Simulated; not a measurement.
Entries from a set of simulations; values are calculated unless marked as measured.

SbI3 bilayer (AB) in a perpendicular field. The cell holds 16 atoms: 12 I and 4 Sb. Cell: a = 7.218 Å, b = 7.218 Å, c = 28.130 Å, α = 90.0°, β = 90.0°, γ = 120.0°. Regions: layer 1: SbI3, 8 atoms (6 I and 2 Sb); layer 2: SbI3, 8 atoms (6 I and 2 Sb). Vacuum lies along c. The calculation used plane-wave DFT, PBEsol-D3(BJ), built-in PAW (and 1 further level or step), with cutoff 420 eV, 12×12×1 k-mesh, Fermi-Dirac occupations, smearing width 0.05 eV, 2 layers, stack SbI3 bilayer (AB), PAW set soft 2 in one of its runs. The gap without field is 2.01 eV. The ionisation energy, upper face is 5.86 eV, the electron affinity, upper face is 3.85 eV and the equivalent conductor thickness, atoms held is 11.5 Å. It took 9 runs, 1.6 h in all on 4 threads of Arm Neoverse V2, shared host (the runs of this entry). The induced dipole equals that of a perfect conductor 11.50 Å thick, while the outer atoms lie 10.13 Å apart; an out-of-plane ε follows only once a thickness t is chosen, by 1 − 1/ε = 11.50 Å / t. The gap goes from 2.01 eV to 1.83 eV at 0.3 V/Å. The program's warnings: xc potential rough in thin density. Semilocal functionals give gaps that are too small, and excitons are not included. Spin-orbit coupling is left out, which matters for the bands of elements this heavy.

[Hosts, paths, dates, database ids (printed as entryN), source tags and the programs' standing remarks are cut or masked in the printed files.]

[Maps of the electrostatic potential energy from the program leave out the sawtooth potential of an applied field or a dipole correction, so their vacuum need not be flat; planar profiles and work functions include it.]
